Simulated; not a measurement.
# Al wire along [100], 5 atoms a period: bands by functional and under strain

Wanted: the relaxed geometry and the bands of the Al wire along [100], 5 atoms a period.

Method: DFT PBE, plane waves, PAW; relaxation of a wire's period, in the first sound run; inputs show where later runs differ.

## Step 1: The starting structure

The cell holds 5 atoms: 5 Al. Cell: a = 10.840 Å, b = 10.840 Å, c = 4.040 Å, α = 90.0°, β = 90.0°, γ = 90.0°. Vacuum lies along a and b. The structure's axis is c.

## Step 2: Relaxing the period

Band widths follow the bond lengths, so the wire is relaxed first. The atoms and the third cell vector are free; the box across stays fixed as vacuum. A Fermi-Dirac smearing is set since the result may be a metal. The pressure printed is a third of the stress's trace over the whole box, vacuum included; only the stress along the axis is relaxed.

input.yaml

```yaml
crystal:
  lattice:
    - [10.84, 0.0, 0.0]
    - [0.0, 10.84, 0.0]
    - [0.0, 0.0, 4.04]
  atoms:
    - { symbol: Al, position: [0.5, 0.5, 0.0] }
    - { symbol: Al, position: [0.313653137, 0.5, 0.5] }
    - { symbol: Al, position: [0.5, 0.313653137, 0.5] }
    - { symbol: Al, position: [0.5, 0.686346863, 0.5] }
    - { symbol: Al, position: [0.686346863, 0.5, 0.5] }
kpoints:
  mp_grid: { grid: [1, 1, 20] }
scf:
  occupations: { method: fermi_dirac, width: 0.05 }
hamiltonian:
  xc: pbe
relax:
  cell: { fix: [a, b, alpha, beta, gamma] }
  max_steps: 60
```

Run with:

```sh
> dft run input.yaml --threads 8 --pin off --max-ram 16384MiB --backend cpu --events-out ev --progress --plain --runs-dir out
```

Numbers of over 12 decimals in the logs are rounded to 6 here.

Log:

```text
Engine: dft, aarch64-unknown-linux-gnu
Pseudopotentials: kind: paw
Pseudopotential: Al, paw, valence charge 3, recommended cutoff 420 eV (normal), Al.paw
Functional definition: PBE
  parameter kappa = 0.804
  parameter beta = 0.066725
  exchange = pbe_x(kappa = kappa, mu = beta*pi^2/3)
  correlation = pbe_c(beta = beta)
Crystal: 5 atoms, lattice volume = 474.723 Å³
Basis set: ecut = 420 eV, 9341 PW (Γ), exchange–correlation on 150×150×60 points (8 copies of the dense FFT grid, shifted against one another)
Bands: 13, of which v1, the nominal top of the filled ones, is band 8 counted from 1 (7 counted from 0)
Symmetry: 16 space group operations
Space group: P4/mmm (ITA 123), of the structure as read, at distance tolerance 7.8e-5 Å
k-points: 11 of 20
Non-local potential: Al, projectors of the file, l = 0: 2, l = 1: 2, l = 2: 1
PAW form: soft (Blöchl's): semilocal exchange-correlation on the pseudo side does not see the compensation charge
PAW one-centre angular grid: Al, 110 points (default); XC on 64 Gauss nodes
Initial density: superposition of atomic densities (neutral atoms: chi_scale 0, normalization atom), corrected by the library's trained network
Initial wavefunctions: pseudopotential atomic-orbital guess
Functional: x = pbe(κ = 0.804, μ = 0.219515), c = pbe(β = 0.066725)
SCF iter   1: F=—  HF=-2682.153807 eV  |F-HF|=—  |Δ(HF+E_count)|=         —  Δρ=1.15e-3  dr2=2.09e-2  ethr=1.77e-3  ⟨swp⟩=9.2  Hψ=1141  notcnv=0
preconditioner: auto → LDOS  [metal: Δε(μ)=0.125 eV  Ē_g=4.708 eV  σ=0.050 eV  W_gap=0.43  n_scr=20 (ndim 8)  ℏωp=6.6 eV  f_vac=0.449  D(μ)=3.41/eV (n_scr^D=8)  β→1.0]
SCF iter   2: F=—  HF=-2682.160766 eV  |F-HF|=—  |Δ(HF+E_count)|=   6.96e-3  Δρ=6.21e-4  dr2=8.51e-3  ethr=1.40e-4  ⟨swp⟩=2.7  Hψ=385  notcnv=0
SCF iter   3: F=—  HF=-2682.159405 eV  |F-HF|=—  |Δ(HF+E_count)|=   1.36e-3  Δρ=1.20e-4  dr2=1.62e-4  ethr=5.68e-5  ⟨swp⟩=2.0  Hψ=232  notcnv=0
SCF iter   4: F=—  HF=-2682.159641 eV  |F-HF|=—  |Δ(HF+E_count)|=   2.36e-4  Δρ=2.38e-5  dr2=5.57e-6  ethr=1.08e-6  ⟨swp⟩=2.1  Hψ=229  notcnv=0
SCF iter   5: F=—  HF=-2682.159443 eV  |F-HF|=—  |Δ(HF+E_count)|=   1.98e-4  Δρ=4.71e-6  dr2=2.37e-7  ethr=3.71e-8  ⟨swp⟩=2.1  Hψ=227  notcnv=0
SCF iter   6: F=-2682.159443 eV  HF=-2682.159443 eV  |F-HF|=2.75e-9  |Δ(HF+E_count)|=   1.05e-7  Δρ=8.54e-7  dr2=7.60e-9  ethr=6.67e-10  ⟨swp⟩=5.0  Hψ=518  notcnv=0
SCF 1 converged in 6 iterations: F = -2682.159443 eV  dr2 = 7.60e-9
  greatest PAW one-centre occupation: 0.535 electrons in one spin orbital (limit 2), on the Al atom at site 4 (counted from 0), in its partial waves of l = 0
relax step   1: F+E_penalty+E_count = -2682.15944263 eV  Δ(F+E_penalty+E_count) = +0.000e0 eV  max|allowed force component| = 7.133e-1 eV/Å  Δτ_max = 0.0000 Å  P = -1.146 GPa  Ω = 474.723 Å³  fix = [a, b, alpha, beta, gamma]  reactions: a -1.135, b -1.135 GPa  (6 SCF iters, dr2 threshold 1.00e-7 eV, accepted)
Crystal: 5 atoms, lattice volume = 464.719 Å³
Basis set: ecut = 420 eV, 9133 PW (Γ), exchange–correlation on 150×150×60 points (8 copies of the dense FFT grid, shifted against one another)
Initial density: handed on by an earlier stage of this run
Initial wavefunctions: those handed on with the density
iter 1 solved again at ethr=8.04e-4 eV; its pass at ethr=3.10e-3 eV (dr2=1.21e-1 eV) is discarded
SCF iter   1: F=—  HF=-2682.410605 eV  |F-HF|=—  |Δ(HF+E_count)|=         —  Δρ=2.36e-3  dr2=1.30e-1  ethr=8.04e-4  ⟨swp⟩=1.0  Hψ=1285  notcnv=0
eigensolver tolerance schedule calibrated: the retry pair's looser diagonalisation under-reported the residual by θ = 0.07 (0.13/decade); ethr = c·dr2/N_el runs at the constant in force after the calibration composes with the one it found (an armed cap, an earlier calibration), c = 6.2e-2
preconditioner: auto → LDOS  [metal: Δε(μ)=0.067 eV  Ē_g=5.006 eV  σ=0.050 eV  W_gap=0.32  n_scr=20 (ndim 8)  ℏωp=6.7 eV  f_vac=0.493  D(μ)=3.67/eV (n_scr^D=12)  β→1.0]
SCF iter   2: F=—  HF=-2682.378980 eV  |F-HF|=—  |Δ(HF+E_count)|=   3.16e-2  Δρ=1.51e-3  dr2=3.02e-2  ethr=5.41e-4  ⟨swp⟩=3.0  Hψ=324  notcnv=0
SCF iter   3: F=—  HF=-2682.376677 eV  |F-HF|=—  |Δ(HF+E_count)|=   2.30e-3  Δρ=2.96e-4  dr2=1.64e-3  ethr=1.25e-4  ⟨swp⟩=2.9  Hψ=370  notcnv=0
SCF iter   4: F=—  HF=-2682.376582 eV  |F-HF|=—  |Δ(HF+E_count)|=   9.48e-5  Δρ=5.78e-5  dr2=3.86e-5  ethr=6.80e-6  ⟨swp⟩=2.5  Hψ=220  notcnv=0
SCF iter   5: F=—  HF=-2682.376437 eV  |F-HF|=—  |Δ(HF+E_count)|=   1.45e-4  Δρ=7.98e-6  dr2=4.73e-7  ethr=2.08e-9  ⟨swp⟩=4.3  Hψ=664  notcnv=0
SCF iter   6: F=-2682.376437 eV  HF=-2682.376437 eV  |F-HF|=1.16e-8  |Δ(HF+E_count)|=   4.86e-7  Δρ=1.16e-6  dr2=9.67e-9  ethr=1.97e-9  ⟨swp⟩=3.0  Hψ=539  notcnv=0
SCF 2 converged in 6 iterations: F = -2682.376437 eV  dr2 = 9.67e-9
  greatest PAW one-centre occupation: 0.533 electrons in one spin orbital (limit 2), on the Al atom at site 3 (counted from 0), in its partial waves of l = 0
relax step   2: F+E_penalty+E_count = -2682.37643733 eV  Δ(F+E_penalty+E_count) = -2.170e-1 eV  max|allowed force component| = 3.636e-2 eV/Å  Δτ_max = 0.1114 Å  P = -0.216 GPa  Ω = 464.719 Å³  energy of the carried Pulay correction = +5.330e-4 eV  fix = [a, b, alpha, beta, gamma]  reactions: a -0.092, b -0.092 GPa  (6 SCF iters, dr2 threshold 5.00e-7 eV, accepted)
Crystal: 5 atoms, lattice volume = 455.910 Å³
Basis set: ecut = 420 eV, 8957 PW (Γ), exchange–correlation on 150×150×60 points (8 copies of the dense FFT grid, shifted against one another)
iter 1 solved again at ethr=5.04e-5 eV; its pass at ethr=3.10e-3 eV (dr2=7.56e-3 eV) is discarded
SCF iter   1: F=—  HF=-2682.399684 eV  |F-HF|=—  |Δ(HF+E_count)|=         —  Δρ=5.91e-4  dr2=7.66e-3  ethr=5.04e-5  ⟨swp⟩=1.0  Hψ=1251  notcnv=0
preconditioner: auto → LDOS  [metal: Δε(μ)=0.145 eV  Ē_g=4.981 eV  σ=0.050 eV  W_gap=0.49  n_scr=20 (ndim 8)  ℏωp=6.7 eV  f_vac=0.488  D(μ)=3.33/eV (n_scr^D=8)  β→1.0]
SCF iter   2: F=—  HF=-2682.397982 eV  |F-HF|=—  |Δ(HF+E_count)|=   1.70e-3  Δρ=3.31e-4  dr2=1.52e-3  ethr=5.04e-5  ⟨swp⟩=2.0  Hψ=189  notcnv=0
SCF iter   3: F=—  HF=-2682.397810 eV  |F-HF|=—  |Δ(HF+E_count)|=   1.72e-4  Δρ=8.31e-5  dr2=1.22e-4  ethr=1.02e-5  ⟨swp⟩=2.2  Hψ=204  notcnv=0
SCF iter   4: F=—  HF=-2682.397661 eV  |F-HF|=—  |Δ(HF+E_count)|=   1.49e-4  Δρ=2.22e-5  dr2=5.69e-6  ethr=8.16e-7  ⟨swp⟩=2.5  Hψ=220  notcnv=0
SCF iter   5: F=-2682.397661 eV  HF=-2682.397661 eV  |F-HF|=6.53e-9  |Δ(HF+E_count)|=   2.06e-7  Δρ=2.72e-6  dr2=6.20e-8  ethr=3.33e-9  ⟨swp⟩=3.9  Hψ=608  notcnv=0
SCF 3 converged in 5 iterations: F = -2682.397661 eV  dr2 = 6.20e-8
  greatest PAW one-centre occupation: 0.533 electrons in one spin orbital (limit 2), on the Al atom at site 4 (counted from 0), in its partial waves of l = 0
relax step   3: F+E_penalty+E_count = -2682.39766097 eV  Δ(F+E_penalty+E_count) = -2.122e-2 eV  max|allowed force component| = 4.149e-2 eV/Å  Δτ_max = 0.0086 Å  P = -0.128 GPa  Ω = 455.910 Å³  energy of the carried Pulay correction = +1.012e-3 eV  fix = [a, b, alpha, beta, gamma]  reactions: a -0.086, b -0.086 GPa  (5 SCF iters, dr2 threshold 5.00e-7 eV, accepted)
[...]
relax step   4: F+E_penalty+E_count = -2682.40614684 eV  Δ(F+E_penalty+E_count) = -8.486e-3 eV  max|allowed force component| = 1.886e-2 eV/Å  Δτ_max = 0.0160 Å  P = -0.108 GPa  Ω = 447.516 Å³  energy of the carried Pulay correction = +1.477e-3 eV  fix = [a, b, alpha, beta, gamma]  reactions: a -0.119, b -0.119 GPa  (6 SCF iters, dr2 threshold 1.13e-7 eV, accepted)
[...]
relax step   5: F+E_penalty+E_count = -2682.40991653 eV  Δ(F+E_penalty+E_count) = -3.770e-3 eV  max|allowed force component| = 1.120e-2 eV/Å  Δτ_max = 0.0118 Å  P = -0.099 GPa  Ω = 441.591 Å³  energy of the carried Pulay correction = +1.810e-3 eV  fix = [a, b, alpha, beta, gamma]  reactions: a -0.132, b -0.132 GPa  (6 SCF iters, dr2 threshold 2.22e-8 eV, accepted)
[...]
relax step   6: F+E_penalty+E_count = -2682.40884441 eV  Δ(F+E_penalty+E_count) = +1.072e-3 eV  max|allowed force component| = 3.395e-2 eV/Å  Δτ_max = 0.0098 Å  P = -0.092 GPa  Ω = 437.104 Å³  energy of the carried Pulay correction = +2.065e-3 eV  fix = [a, b, alpha, beta, gamma]  (6 SCF iters, dr2 threshold 7.83e-9 eV, rejected (line search))
[...]
relax step   7: F+E_penalty+E_count = -2682.41017868 eV  Δ(F+E_penalty+E_count) = -2.621e-4 eV  max|allowed force component| = 2.476e-3 eV/Å  Δτ_max = 0.0023 Å  P = -0.100 GPa  Ω = 440.609 Å³  energy of the carried Pulay correction = +1.865e-3 eV  fix = [a, b, alpha, beta, gamma]  reactions: a -0.145, b -0.145 GPa  (7 SCF iters, accepted)
Basis set: ecut = 420 eV, 8629 PW (Γ), exchange–correlation on 150×150×54 points (8 copies of the dense FFT grid, shifted against one another)
Initial wavefunctions: pseudopotential atomic-orbital guess (no wavefunctions were taken with the density)
iter 1 solved again at ethr=8.44e-7 eV; its pass at ethr=3.10e-3 eV (dr2=1.27e-4 eV) is discarded
SCF iter   1: F=—  HF=-2682.409265 eV  |F-HF|=—  |Δ(HF+E_count)|=         —  Δρ=1.74e-5  dr2=1.26e-7  ethr=8.44e-7  ⟨swp⟩=3.6  Hψ=1558  notcnv=0
eigensolver tolerance schedule: the retry pair's looser diagonalisation over-reported the residual by 999.85 of it (diagonalisation noise at 0.37 of the residual, at the tolerance the schedule requests for it); recorded, not acted on — ethr = c·dr2/N_el stays at c = 1.0e-1
preconditioner: auto → LDOS  [insulator: Δε(μ)=0.180 eV  Ē_g=4.984 eV  σ=0.050 eV  W_gap=0.70  n_scr=20 (ndim 8)  ℏωp=6.9 eV  f_vac=0.485  D(μ)=2.10/eV (n_scr^D=8)  ε∞_Penn≈2.9  β→1.0]
SCF iter   2: F=—  HF=-2682.409165 eV  |F-HF|=—  |Δ(HF+E_count)|=   1.00e-4  Δρ=1.26e-6  dr2=1.74e-8  ethr=8.43e-10  ⟨swp⟩=3.4  Hψ=313  notcnv=0
SCF iter   3: F=—  HF=-2682.409165 eV  |F-HF|=—  |Δ(HF+E_count)|=   2.36e-9  Δρ=4.72e-7  dr2=4.37e-9  ethr=1.16e-10  ⟨swp⟩=2.1  Hψ=205  notcnv=0
SCF iter   4: F=-2682.409165 eV  HF=-2682.409165 eV  |F-HF|=5.91e-12  |Δ(HF+E_count)|=  1.08e-10  Δρ=6.82e-8  dr2=4.32e-11  ethr=1.00e-12  ⟨swp⟩=4.8  Hψ=667  notcnv=0
SCF 8 converged in 4 iterations: F = -2682.409165 eV  dr2 = 4.32e-11
relax step   8: F+E_penalty+E_count = -2682.40916460 eV  Δ(F+E_penalty+E_count) = +1.014e-3 eV  max|allowed force component| = 2.440e-3 eV/Å  Δτ_max = 0.0000 Å  P = -0.105 GPa  Ω = 440.609 Å³  fix = [a, b, alpha, beta, gamma]  reactions: a -0.148, b -0.148 GPa  stress off target by 1.90e-2 GPa on what of the cell is left free  SCF on the basis re-selected at this cell (its energy is not comparable with the rows above)  (4 SCF iters)
basis re-selected at this cell: Δ(F+E_penalty+E_count) = +1.014e-3 eV, ΔP = -0.004 GPa vs the last step (what re-selecting the basis moved, of the pressure what is left beyond the Pulay correction that the steps carried, after the strain that the cell walked since its last selection, with what the two solves' SCF thresholds leave and, on support functions, any second-order correction that the steps lacked; it is no measure of the basis error at this ecutwfc). The dense FFT grid was sized anew with the basis: this SCF ran on 75×75×27 points, the steps before it on 75×75×30, so part of this shift can come from that change (see relax.cell in the input reference). [rest of the remark cut]
SCF converged after 4 iterations
Free energy (F): -2682.409165 eV
Harris-Foulkes:  -2682.409165 eV  (|F-HF|=5.91e-12)
Internal energy: -2682.390365 eV  (E = F + TS)
E sigma→0 (E₀):  -2682.399765 eV
Entropy (-TS):   -0.018800 eV (-3.760 meV/atom)
Fermi energy:    -1.946985 eV
--- Per-component energies (eV) ---
  E_band       = -77.038536
  E_kinetic    = 96.921117
  E_local      = -714.166702  (includes V_loc(G=0)·N_el)
  E_nonlocal   = 56.351196
  E_hartree    = 316.151414
  E_xc         = -188.049471
  E_vxc        = -130.165920  (∫ρ·V_xc dr)
  E_paw        = -2336.478082  (= ΣΔE_a)
  E_vpaw       = -18.280930  (= ΣTr[D̂ρ^β])
  E_aug_tail   = -0.000010  (compensation charges beyond the density's cutoff)
  E_ewald      = 86.880173
  E_smearing   = -0.018800  (= −TS)
  E_closure    = 0.000000  (closes the sum)
  Σ components = -2682.409165   (vs F -2682.409165, Δ=0.00e0)
--- Forces (eV/Å), atoms counted from 1 ---
  atom   1  Al    -0.00000000    -0.00000000     0.00000000
  atom   2  Al    -0.00244044     0.00000000     0.00000000
  atom   3  Al    -0.00000000    -0.00244044     0.00000000
  atom   4  Al    -0.00000000     0.00244044     0.00000000
  atom   5  Al     0.00244044     0.00000000     0.00000000
  max |Σ_I F_I| component: 4.34e-19 eV/Å
--- Stress (GPa, compression-positive) ---
       -0.147608       0.000000       0.000000
        0.000000      -0.147608       0.000000
        0.000000       0.000000      -0.018986
  P = ⅓ Tr σ = -0.1047 GPa (-1.047 kbar)
--- Relaxed structure (7 steps of the walk, 6 accepted, 1 SCFs on fresh bases) ---
  F+E_penalty+E_count = -2682.40916460 eV   max|allowed force component| = 2.440e-3 eV/Å   (the final SCF, on the basis selected at the relaxed cell)
  cell:  # Å, volume = 440.6088 Å³
    - [10.84, 0.0, 0.0]
    - [0.0, 10.84, 0.0]
    - [0.0, 0.0, 3.749684]
  atoms:
    - { symbol: Al, position: [0.5, 0.5, 0.0] }
    - { symbol: Al, position: [0.320363, 0.5, 0.5] }
    - { symbol: Al, position: [0.5, 0.320363, 0.5] }
    - { symbol: Al, position: [0.5, 0.679637, 0.5] }
    - { symbol: Al, position: [0.679637, 0.5, 0.5] }
```

Run time: 7.4 s. Hardware: 8 threads of Arm Neoverse V2, shared host; peak memory 0.82 GiB; 37 s of CPU time.

Relaxation path:

```csv
step,energy less that of the first step (eV),largest force component (eV/Å),pressure (GPa),volume (Å³)
1,0.0000,0.7133,-1.15,474.72
2,-0.2170,0.0364,-0.22,464.72
3,-0.2382,0.0415,-0.13,455.91
4,-0.2467,0.0189,-0.11,447.52
5,-0.2505,0.0112,-0.10,441.59
6,-0.2494,0.0339,-0.09,437.10
7,-0.2507,0.0025,-0.10,440.61
8*,-0.2497,0.0024,-0.10,440.61
```

Relaxation steps marked * repeat the geometry before them on a plane-wave basis chosen anew for their cell, so energy and pressure can jump there. Relaxation step 6 was tried and not accepted.

The run keeps the 16 symmetry operations that it works with, so distortions that break them were not tested.

```csv
cell as run,before,after,change
c (Å),4.040,3.750,-7.2 %
```

The atoms that moved most (Å, along periodic axes as changes of fractional coordinates times the final cell, across vacuum about the mean position):

```csv
atom,dx,dy,dz,length
Al4,0.000,-0.073,0.000,0.073
Al5,-0.073,0.000,0.000,0.073
Al3,0.000,0.073,0.000,0.073
Al2,0.073,0.000,0.000,0.073
```

Final coordinates:

```xyz
5
Lattice="10.8400 0.0000 0.0000 0.0000 10.8400 0.0000 0.0000 0.0000 3.7497" Properties=species:S:1:pos:R:3
Al    5.4200    5.4200    0.0000
Al    3.4727    5.4200    1.8748
Al    5.4200    3.4727    1.8748
Al    5.4200    7.3673    1.8748
Al    7.3673    5.4200    1.8748
```

This step gave:

* energy at zero smearing: -2682.3998 eV
* cell length along the wire: 3.750 Å

The cell's length comes to 3.750 Å with spin left out.

(Continued in part 2 of 3.)

[Logs are printed without paths, hosts, clocks, repeated set-up lines and the standing remarks that a program may print on its own settings, such as how far it seeks lower states.]

[Hosts, paths, dates, database ids (printed as entryN), source tags and the programs' standing remarks are cut or masked in the printed files.]
